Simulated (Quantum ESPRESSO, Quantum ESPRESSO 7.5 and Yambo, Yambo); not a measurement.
# Quasiparticle gap of ZrS2 (1T monolayer) in Yambo

Wanted: ground state, empty states, screening and self-energy for ZrS2 (1T monolayer).

Program: Quantum ESPRESSO 7.5 and Yambo 5.3.0. Level of theory: PBE and many-body steps on it, plane waves. Results are calculated unless marked as measured.

## Step 1: The starting structure

The cell holds 3 atoms: 1 Zr and 2 S. Cell: a = 3.689 Å, b = 3.689 Å, c = 16.000 Å, α = 90.0°, β = 90.0°, γ = 120.0°. Vacuum lies along c.

The structure was relaxed with PBE. The runs that relaxed it are not among those shown.

## Step 2: Ground state

This step: Quantum ESPRESSO 7.5; DFT, PBE, plane waves, norm-conserving pseudopotentials.

The ground-state density comes first.

File pw.in:

```
&control
  calculation = 'scf'
  prefix = 'x'
  outdir = 'o'
  pseudo_dir = 'pseudo'
/
&system
  ibrav = 0
  nat = 3
  ntyp = 2
  ecutwfc = 58.0
  nbnd = 17
  force_symmorphic = .true.
/
&electrons
  conv_thr = 1e-10
  electron_maxstep = 80
  mixing_beta = 0.5
/
ATOMIC_SPECIES
  Zr 91.224 Zr.upf
  S 32.06 S.upf
CELL_PARAMETERS angstrom
  3.6890878886 -0.0000000002 0.0000000000
  -1.8445439442 3.1948438284 0.0000000000
  0.0000000000 0.0000000000 16.0000000000
ATOMIC_POSITIONS crystal
  Zr 0.0000000000 0.0000000000 0.5000000000
  S 0.3333333333 0.6666666667 0.5903858187
  S 0.6666666667 0.3333333333 0.4096141813
K_POINTS automatic
  9 9 1 0 0 0
```

The run is started by

```
OMP_NUM_THREADS=1 mpirun -n 8 pw.x -nk 8 -in pw.in > pw.out
```

The log of the run:

```text
Program PWSCF v.7.5 starts

     This program is part of the open-source Quantum ESPRESSO suite
     for quantum simulation of materials; please cite
         "P. Giannozzi et al., J. Phys.:Condens. Matter 21 395502 (2009);
         "P. Giannozzi et al., J. Phys.:Condens. Matter 29 465901 (2017);
         "P. Giannozzi et al., J. Chem. Phys. 152 154105 (2020);
     in publications or presentations arising from this work. More details at
     Message from routine setup:
     using ibrav=0 with symmetry is DISCOURAGED, use correct ibrav instead

     G-vector sticks info

     bravais-lattice index     =            0
     lattice parameter (alat)  =       6.9714  a.u.
     unit-cell volume          =    1272.5804 (a.u.)^3
     number of atoms/cell      =            3
     number of atomic types    =            2
     number of electrons       =        24.00
     number of Kohn-Sham states=           17
     kinetic-energy cutoff     =      58.0000  Ry
     charge density cutoff     =     232.0000  Ry
     scf convergence threshold =      1.0E-10
     mixing beta               =       0.5000
     number of iterations used =            8  plain     mixing
     Exchange-correlation= PBE
                           (   1   4   3   4   0   0   0)

     celldm(1)=   6.971366  celldm(2)=   0.000000  celldm(3)=   0.000000
     celldm(4)=   0.000000  celldm(5)=   0.000000  celldm(6)=   0.000000

     crystal axes: (cart. coord. in units of alat)
               a(1) = (   1.000000  -0.000000   0.000000 )
               a(2) = (  -0.500000   0.866025   0.000000 )
               a(3) = (   0.000000   0.000000   4.337115 )

     reciprocal axes: (cart. coord. in units 2 pi/alat)
               b(1) = (  1.000000  0.577350 -0.000000 )
               b(2) = (  0.000000  1.154701 -0.000000 )
               b(3) = ( -0.000000 -0.000000  0.230568 )
     Pseudo is Norm-conserving + core correction, Zval = 12.0
     Generated using ONCVPSP code by D. R. Hamann
     Using radial grid of 1622 points,  6 beta functions with:
     Pseudo is Norm-conserving + core correction, Zval =  6.0
     Generated using ONCVPSP code by D. R. Hamann
     Using radial grid of 1146 points,  6 beta functions with:
     Zr               12.00    91.22400     Zr( 1.00)
     S                 6.00    32.06000     S ( 1.00)

     12 Sym. Ops., with inversion, found

   Cartesian axes

     site n.     atom                  positions (alat units)
         1        Zr     tau(   1) = (   0.0000000   0.0000000   2.1685577  )
         2        S      tau(   2) = (  -0.0000000   0.5773503   2.5605714  )
         3        S      tau(   3) = (   0.5000000   0.2886751   1.7765440  )

     number of k points=    12
                       cart. coord. in units 2pi/alat
        k(    1) = (   0.0000000   0.0000000   0.0000000), wk =   0.0246914
        k(    2) = (   0.0000000   0.1283001   0.0000000), wk =   0.1481481
        k(    3) = (   0.0000000   0.2566001   0.0000000), wk =   0.1481481
        k(    4) = (   0.0000000   0.3849002   0.0000000), wk =   0.1481481
        k(    5) = (   0.0000000   0.5132002   0.0000000), wk =   0.1481481
        k(    6) = (   0.1111111   0.1924501   0.0000000), wk =   0.1481481
        k(    7) = (   0.1111111   0.3207501   0.0000000), wk =   0.2962963
        k(    8) = (   0.1111111   0.4490502   0.0000000), wk =   0.2962963
        k(    9) = (   0.1111111   0.5773503   0.0000000), wk =   0.1481481
        k(   10) = (   0.2222222   0.3849002   0.0000000), wk =   0.1481481
        k(   11) = (   0.2222222   0.5132002   0.0000000), wk =   0.2962963
        k(   12) = (   0.3333333   0.5773503   0.0000000), wk =   0.0493827

     Dense  grid:    75831 G-vectors     FFT dimensions: (  36,  36, 150)

     Initial potential from superposition of free atoms

     starting charge      23.9976, renormalised to      24.0000
     Starting wfcs are   18 randomized atomic wfcs

     per-process dynamical memory:    57.1 Mb

     Self-consistent Calculation

     iteration #  1     ecut=    58.00 Ry     beta= 0.50

     Threshold (ethr) on eigenvalues was too large:
     Diagonalizing with lowered threshold

     total energy              =    -145.67468533 Ry
     estimated scf accuracy    <       0.21268211 Ry

     iteration #  2     ecut=    58.00 Ry     beta= 0.50

     total energy              =    -145.70281387 Ry
     estimated scf accuracy    <       0.10497623 Ry

     iteration #  3     ecut=    58.00 Ry     beta= 0.50

     total energy              =    -145.72941513 Ry
     estimated scf accuracy    <       0.02042816 Ry

     iteration #  4     ecut=    58.00 Ry     beta= 0.50

     total energy              =    -145.73175150 Ry
     estimated scf accuracy    <       0.00117188 Ry

     iteration #  5     ecut=    58.00 Ry     beta= 0.50

     total energy              =    -145.73192759 Ry
     estimated scf accuracy    <       0.00039544 Ry

     iteration #  6     ecut=    58.00 Ry     beta= 0.50

     total energy              =    -145.73197203 Ry
     estimated scf accuracy    <       0.00001292 Ry

     iteration #  7     ecut=    58.00 Ry     beta= 0.50

     total energy              =    -145.73197797 Ry
     estimated scf accuracy    <       0.00000529 Ry

     iteration #  8     ecut=    58.00 Ry     beta= 0.50

     total energy              =    -145.73197857 Ry
     estimated scf accuracy    <       0.00000071 Ry

     iteration #  9     ecut=    58.00 Ry     beta= 0.50

     total energy              =    -145.73197866 Ry
     estimated scf accuracy    <       0.00000003 Ry

     iteration # 10     ecut=    58.00 Ry     beta= 0.50

     total energy              =    -145.73197867 Ry
     estimated scf accuracy    <       0.00000001 Ry

     iteration # 11     ecut=    58.00 Ry     beta= 0.50

     total energy              =    -145.73197867 Ry
     estimated scf accuracy    <          9.1E-10 Ry

     iteration # 12     ecut=    58.00 Ry     beta= 0.50

     total energy              =    -145.73197867 Ry
     estimated scf accuracy    <          1.7E-10 Ry

     iteration # 13     ecut=    58.00 Ry     beta= 0.50

     End of self-consistent calculation

          k = 0.0000 0.0000 0.0000 (  9571 PWs)   bands (ev):

   -50.5215 -28.5738 -28.4286 -28.4286 -13.9531 -12.8096  -5.2544  -4.2192
    -4.2192  -2.3878  -1.6160  -1.6160   0.0733   0.0733   1.0243   3.6152
     3.6152

          k = 0.0000 0.1283 0.0000 (  9567 PWs)   bands (ev):

   -50.5194 -28.5676 -28.4579 -28.4349 -13.8323 -12.8291  -5.1043  -4.4396
    -4.1458  -2.3586  -2.1328  -1.9314   0.1523   0.4648   1.1927   3.0958
     3.5383

          k = 0.0000 0.2566 0.0000 (  9525 PWs)   bands (ev):

   -50.5143 -28.5526 -28.5302 -28.4507 -13.5192 -12.8714  -4.8436  -4.6166
    -3.9956  -3.5613  -2.3757  -1.9720  -0.0086   1.0887   1.5441   2.8633
     3.5043

          k = 0.0000 0.3849 0.0000 (  9500 PWs)   bands (ev):

     [... further k-points ...]

     highest occupied, lowest unoccupied level (ev):    -1.6160   -0.3865

!    total energy              =    -145.73197867 Ry
     estimated scf accuracy    <          3.3E-11 Ry

     The total energy is the sum of the following terms:
     one-electron contribution =    -510.06976993 Ry
     hartree contribution      =     255.80563088 Ry
     xc contribution           =     -32.71043006 Ry
     ewald contribution        =     141.24259045 Ry

     convergence has been achieved in  13 iterations

     XML data file, charge density, pseudopotentials, collected wavefunctions

=------------------------------------------------------------------------------=
   JOB DONE.
=------------------------------------------------------------------------------=
```

Wall time 7.7 s (8 MPI ranks of Arm Neoverse V2, shared host); peak memory 0.75 GiB; 61 s of CPU time.

This step gave:

```yaml
total_energy: -1982.7846 eV
gap: 1.230 eV
k_of_the_valence_top: 0, 0, 0
k_of_the_conduction_bottom: 0, 0.4444, 0
least_direct_gap: 1.689 eV
```

The gap is indirect, with the least direct gap 0.46 eV higher.

## Step 3: Empty states on the mesh, 6×6×1 mesh, 100 bands

The sums over transitions need many empty states on a uniform mesh; this step solves for them.

pw.in, as its differences from that of step 2:

```diff
@@ -1,3 +1,3 @@
 &control
-  calculation = 'scf'
+  calculation = 'nscf'
   prefix = 'x'
@@ -11,3 +11,3 @@
   ecutwfc = 58.0
-  nbnd = 17
+  nbnd = 100
   force_symmorphic = .true.
@@ -15,5 +15,6 @@
 &electrons
-  conv_thr = 1e-10
+  conv_thr = 1e-9
   electron_maxstep = 80
-  mixing_beta = 0.5
+  diago_full_acc = .true.
+  diago_thr_init = 5e-6
 /
@@ -31,2 +32,2 @@
 K_POINTS automatic
-  9 9 1 0 0 0
+  6 6 1 0 0 0
```

The run is started by

```
OMP_NUM_THREADS=1 mpirun -n 8 pw.x -nk 4 -in pw.in > pw.out
```

The log of the run:

```text
[banner, memory and clock lines left out]
Program PWSCF v.7.5 starts

     Atomic positions and unit cell read from directory:
     o/x.save/

     Message from routine setup:
     using ibrav=0 with symmetry is DISCOURAGED, use correct ibrav instead

     bravais-lattice index     =            0
     lattice parameter (alat)  =       6.9714  a.u.
     unit-cell volume          =    1272.5804 (a.u.)^3
     number of atoms/cell      =            3
     number of atomic types    =            2
     number of electrons       =        24.00
     number of Kohn-Sham states=          100
     kinetic-energy cutoff     =      58.0000  Ry
     charge density cutoff     =     232.0000  Ry
     Exchange-correlation= PBE
                           (   1   4   3   4   0   0   0)

     celldm(1)=   6.971366  celldm(2)=   0.000000  celldm(3)=   0.000000
     celldm(4)=   0.000000  celldm(5)=   0.000000  celldm(6)=   0.000000

     crystal axes: (cart. coord. in units of alat)
               a(1) = (   1.000000  -0.000000   0.000000 )
               a(2) = (  -0.500000   0.866025   0.000000 )
               a(3) = (   0.000000   0.000000   4.337115 )

     reciprocal axes: (cart. coord. in units 2 pi/alat)
               b(1) = (  1.000000  0.577350 -0.000000 )
               b(2) = (  0.000000  1.154701 -0.000000 )
               b(3) = ( -0.000000 -0.000000  0.230568 )
     Pseudo is Norm-conserving + core correction, Zval = 12.0
     Generated using ONCVPSP code by D. R. Hamann
     Using radial grid of 1622 points,  6 beta functions with:
     Pseudo is Norm-conserving + core correction, Zval =  6.0
     Generated using ONCVPSP code by D. R. Hamann
     Using radial grid of 1146 points,  6 beta functions with:
     Zr               12.00    91.22400     Zr( 1.00)
     S                 6.00    32.06000     S ( 1.00)

     12 Sym. Ops., with inversion, found

   Cartesian axes

     site n.     atom                  positions (alat units)
         1        Zr     tau(   1) = (   0.0000000   0.0000000   2.1685577  )
         2        S      tau(   2) = (  -0.0000000   0.5773503   2.5605714  )
         3        S      tau(   3) = (   0.5000000   0.2886751   1.7765440  )

     number of k points=     7
                       cart. coord. in units 2pi/alat
        k(    1) = (   0.0000000   0.0000000   0.0000000), wk =   0.0555556
        k(    2) = (   0.0000000   0.1924501   0.0000000), wk =   0.3333333
        k(    3) = (   0.0000000   0.3849002   0.0000000), wk =   0.3333333
        k(    4) = (  -0.0000000  -0.5773503   0.0000000), wk =   0.1666667
        k(    5) = (   0.1666667   0.2886751   0.0000000), wk =   0.3333333
        k(    6) = (   0.1666667   0.4811252   0.0000000), wk =   0.6666667
        k(    7) = (   0.3333333   0.5773503   0.0000000), wk =   0.1111111

     Dense  grid:    75831 G-vectors     FFT dimensions: (  36,  36, 150)

     The potential is recalculated from file :
     o/x.save/charge-density

     Starting wfcs are   18 randomized atomic wfcs +   82 random wfcs

     Band Structure Calculation

     End of band structure calculation

          k = 0.0000 0.0000 0.0000 (  9571 PWs)   bands (ev):

   -50.5215 -28.5739 -28.4287 -28.4287 -13.9532 -12.8096  -5.2544  -4.2192
    -4.2192  -2.3878  -1.6161  -1.6161   0.0732   0.0732   1.0242   3.6151
     3.6151   3.9100   4.5315   4.7384   5.1738   6.7995   7.4873   8.2044
[...]
31.5488  31.5676  32.7408  32.7408

          k = 0.0000 0.1925 0.0000 (  9531 PWs)   bands (ev):

[...]
31.7577  32.3043  32.8505  33.1330

          k = 0.0000 0.3849 0.0000 (  9500 PWs)   bands (ev):

[...]
28.6626  28.9626  29.3586  29.4932  29.9395  30.1457  30.4806  30.6140
    30.9128  30.9634  31.2667  31.3435  31.7911  31.8580  32.3495  32.4624
    32.6390  33.0330  33.2978  33.8493

          k =-0.0000-0.5774 0.0000 (  9430 PWs)   bands (ev):

     [... further k-points ...]

     highest occupied, lowest unoccupied level (ev):    -1.6161   -0.4081

     XML data file, pseudopotentials, collected wavefunctions
```

Run time: 10 s. Hardware: 8 MPI ranks; peak memory 0.75 GiB.

Numbers from this step:

```yaml
gap: 1.208 eV
k_of_the_valence_top: 0, 0, 0
k_of_the_conduction_bottom: 0, -0.5, 0
least_direct_gap: 1.689 eV
k_points_computed: 7
lowest_point_of_the_top_converged_band_above_the_valence_top: 34.36 eV
```

On this mesh the gap is 1.208 eV.

## Step 4: Conversion and set-up

This step: Yambo 5.3.0; conversion and set-up on PBE, plane waves, norm-conserving pseudopotentials.

The states are converted to the many-body program's format and the q mesh is built.

The run is started by

```
(cd o/x.save; p2y > p2y.log; mv SAVE ../..); yambo > setup.log
```

The log of the run:

```text
 Yambo, version 5.3.0

 [02] CORE Variables Setup
 =========================

  [02.01] Unit cells
  ==================

  Cell kind             :  HCP
  Atoms in the cell     :  Zr  S
  number of Zr atoms    :  1
  number of S  atoms    :  2

  List of atomic masses
  Mass of Zr    :  91.22400
  Mass of S     :  32.06000

  List of atomic coordinates    : [cc]
  Zr1       :   0.00000   0.00000  15.11781  order 1
  S1       : -0.22259E-09   4.0249       17.851      order 2
  S2       :   3.48568   2.01246  12.38494  order 3

  Alat factors          :   6.97137   6.03738  30.23562 [a.u.]
  Direct lattice volume :   1272.58    [a.u.]
  Direct lattice vectors:  A[ 1 ]  A[ 2 ]  A[ 3 ]
   A[ 1 ]:   1.0000     -0.62601E-10   0.0000      [iru]
    6.9714     -0.37795E-09   0.0000      [cc]
   A[ 2 ]: -0.500000  1.000000  0.000000  [iru]
  -3.485683  6.037380  0.000000  [cc]
   A[ 3 ]:  0.000000  0.000000  1.000000  [iru]
    0.00000   0.00000  30.23562  [cc]

  Recip. lattice volume :  0.194919 [a.u.]
  Recip. lattice vectors:  B[ 1 ]  B[ 2 ]  B[ 3 ]
   B[ 1 ]:  1.000000  0.500000  0.000000  [iku]
   0.901285  0.520357 -0.000000  [cc]
   B[ 2 ]:  0.62601E-10   1.0000       0.0000      [iku]
   0.56421E-10   1.0407      -0.0000      [cc]
   B[ 3 ]:  0.000000  0.000000  1.000000  [iku]
  -0.000000 -0.000000  0.207807  [cc]

  [02.02] Symmetries
  ==================

  Inversion symmetry    : yes
  Spatial inversion     : yes
  Inversion index       :   7
  K-space Time-reversal : no
  Magnetic symmetries   : no
  Group table correct   : yes
  Symmetries units      :  [cc]

   [S  1]:   1.0000      0.40620E-26   0.0000      0.49509E-16   1.0000       0.0000       0.0000       0.0000       1.0000
   [S  2]:   1.0000     -0.10843E-09   0.0000     -0.62601E-10  -1.0000       0.0000       0.0000       0.0000      -1.0000
   [S  3]: -0.500000  0.866025  0.000000 -0.866025 -0.500000  0.000000  0.000000  0.000000  1.000000
[...]
[S 11]:  0.500000  0.866025  0.000000  0.866025 -0.500000  0.000000  0.000000  0.000000  1.000000
   [S 12]:  0.500000 -0.866025  0.000000 -0.866025 -0.500000  0.000000  0.000000  0.000000  1.000000

  [02.03] Reciprocal space
  ========================

  nG shells         :   3629
  nG charge         :   75831
  nG WFs            :  11819
  nC WFs            :   9571
  G-vecs. in first 80 shells:  [ Number ]
     1    3    5    7    9   11   17   29   41
    53   55   67   69   81   93   95  107  113
   125  137  139  151  163  175  177  189  195
[...]
787   799   801   825   837   849   861   873
  ...
  Shell energy in first 80 shells:  [ mHa ]
[...]
4232.02      4237.26      4325.37      4330.60      4568.11      4733.87      4773.57      4778.80      4848.81
    4858.19      4873.88      4895.48      4960.25      5068.21      5172.68      5219.36      5273.67      5275.41
[...]
K/Q-points units:
  rlu = crystal or reduced units; cc = cartesian coordinates; iku = interal k-units

  K [1]          [rlu]:  0.000000  0.000000  0.000000
         WF components:   9571
  K [2]          [rlu]:  0.27023E-27  0.16667       0.0000
         WF components:   9531
  K [3]          [rlu]:  0.54046E-27  0.33333       0.0000
         WF components:   9500
  K [4]          [rlu]:  0.88828E-26 -0.50000       0.0000
         WF components:   9430
  K [5]          [rlu]:  0.166667  0.166667  0.000000
         WF components:   9513
  K [6]          [rlu]:  0.166667  0.333333  0.000000
         WF components:   9468
  K [7]          [rlu]:  0.333333  0.333333  0.000000
         WF components:   9498

  [02.05] Energies & Occupations
  ==============================

  [X] === General ===
  [X] Electronic Temperature                        :  0.000000  0.000000 [eV K]
  [X] Bosonic    Temperature                        :  0.000000  0.000000 [eV K]
  [X] Finite Temperature mode                       : no
  [X] El. density                                   :  0.12727E+24 [cm-3]
  [X] Fermi Level                                   : -1.616071 [eV]

  [X] === Gaps and Widths ===
  [X] Conduction Band Min                           :  1.207987 [eV]
  [X] Valence Band Max                              :  0.000000 [eV]
  [X] Filled Bands                                  :  12
  [X] Empty Bands                                   :   13  100
  [X] Direct Gap                                    :  1.689272 [eV]
  [X] Direct Gap localized at k                     :  1
  [X] Indirect Gap                                  :  1.207987 [eV]
  [X] Indirect Gap between kpts                     :   1   4
  [X] Last valence band width                       :  1.504585 [eV]
  [X] 1st conduction band width                     :  1.169630 [eV]

  E @ K [1]:  [eV]
  -48.90545 -26.95781 -26.81258 -26.81258 -12.33709 -11.19355  -3.63835  -2.60316
[...]
occ @ K [1]
[...]
E @ K [2]:  [eV]
[...]
occ @ K [2]
[...]
E @ K [3]:  [eV]
[...]
occ @ K [3]
[...]
E @ K [4]:  [eV]
[...]
occ @ K [4]
[...]
E @ K [5]:  [eV]
[...]
occ @ K [5]
[...]
E @ K [6]:  [eV]
[...]
occ @ K [6]
[...]
E @ K [7]:  [eV]
[...]
occ @ K [7]
[...]
2.000000  2.000000  2.000000  2.000000  0.000000  0.000000  0.000000  0.000000
   0.000000  0.000000  0.000000  0.000000  0.000000  0.000000  0.000000  0.000000

 [03] Transferred momenta grid and indexing
 ==========================================

 IBZ Q-points                                      :   7
 BZ  Q-points                                      :   36

 K/Q-points units:
 rlu = crystal or reduced units; cc = cartesian coordinates; iku = interal k-units

 Q [1]          [rlu]:  0.000000  0.000000  0.000000
 Q [2]          [rlu]:  0.95280E-17  0.16667       0.0000
 Q [3]          [rlu]:  0.19056E-16  0.33333       0.0000
 Q [4]          [rlu]: -0.28584E-16 -0.50000       0.0000
 Q [5]          [rlu]:  0.166667  0.166667  0.000000
 Q [6]          [rlu]:  0.166667  0.333333  0.000000
 Q [7]          [rlu]:  0.333333  0.333333  0.000000

  [03.01] X indexes
  =================

   [03.01.01] Sigma indexes
   ========================

 [06] Game Over & Game summary
```

(Continued in part 2 of 2.)

[Paths, hosts, dates, memory and timing lines, banners, echoed tables and standing remarks are left out of the program output.]

[Logs are printed without paths, hosts, clocks, repeated set-up lines and the standing remarks that a program may print on its own settings, such as how far it seeks lower states.]

[Runs of the session that timed out or met a known fault of the program may be left out.]

[Hosts, paths, dates, database ids (printed as entryN), source tags and the programs' standing remarks are cut or masked in the printed files.]
